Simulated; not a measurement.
## NbZnAu in the AlB2 type: phonon-mediated transition temperature

The structure is hexagonal, space group P-6m2 (No. 187). Conventional cell: a = 4.484 Å, b = 4.484 Å, c = 2.865 Å, α = 90.00°, β = 90.00°, γ = 120.00°. Nb has 2 Nb at 2.86 Å and 6 Zn at 2.96 Å and 6 Au at 2.96 Å nearest. Zn has 3 Au at 2.59 Å and 2 Zn at 2.86 Å and 6 Nb at 2.96 Å nearest. Au has 3 Zn at 2.59 Å and 2 Au at 2.86 Å and 6 Nb at 2.96 Å nearest. Farther neighbours are not listed.

```yaml
method: DFT PBE, scalar-relativistic, plane waves, PAW; PAW set soft_1
program: unnamed code
settings_of_one_run: cutoff 420 eV, 9×9×9 k-mesh, Methfessel-Paxton occupations, smearing width 0.2 eV, 12×12×16 scattering mesh, 3×3×3 q-mesh, PAW set soft 1
cost: 9 runs, 33 min in all on 4 threads of Intel Xeon Platinum 8488C (Sapphire Rapids), shared host (the runs of this entry)
notes: The structure was built from a prototype and need not be the compound’s stable phase. The program’s warnings: eigensolver not converged and phonon interpolation lacks quadrupole term. The resistivity is not converged: the component that moves most changes by 28 % between the two finest meshes at 300 K. No spin–orbit coupling, which matters for Au. The structure is a hand-built model. By the run’s own test λ is not converged in the fine mesh: it moves by 40 % between the two finest. The run’s transport test calls it not converged in the mesh; ρ(300 K) moves by 28 % in the component that moves most. The compound is a prototype filled by a generator; whether it can be made, and whether it orders so, was not tested. μ* is a typed number, phonons are harmonic, and spin fluctuations are left out; at μ* = 0.13 McMillan’s formula turns 1 % in λ into about 1.9 % in Tc.
meshes: q 3×3×3, k 9×9×9, scattering 12×12×16
coupling_constant_lambda: 0.947
log_mean_phonon_energy_omega_log: 12.7 meV
allen_dynes_tc_at_mu_star_0p1: 9.95 K
allen_dynes_tc_at_mu_star_0p13: 8.38 K
anisotropic_eliashberg_tc_at_mu_star_0p1: 9.73 K
anisotropic_eliashberg_tc_at_mu_star_0p13: 8.34 K
```

In the last run (PBE, q 3×3×3, k 9×9×9, scattering 12×12×16), with λ = 0.95 and ħω_log = 12.7 meV, Tc at μ* = 0.13 is 8.0 K by McMillan's formula, 8.4 K by Allen and Dynes's and 8.3 K by the anisotropic Eliashberg equations. Raising μ* from 0.10 to 0.16 lowers the Allen–Dynes value from 9.9 to 6.9 K.

[Logs are printed without paths, hosts, clocks, repeated set-up lines and the standing remarks that a program may print on its own settings, such as how far it seeks lower states.]

[Hosts, paths, dates, database ids (printed as entryN), source tags and the programs' standing remarks are cut or masked in the printed files.]
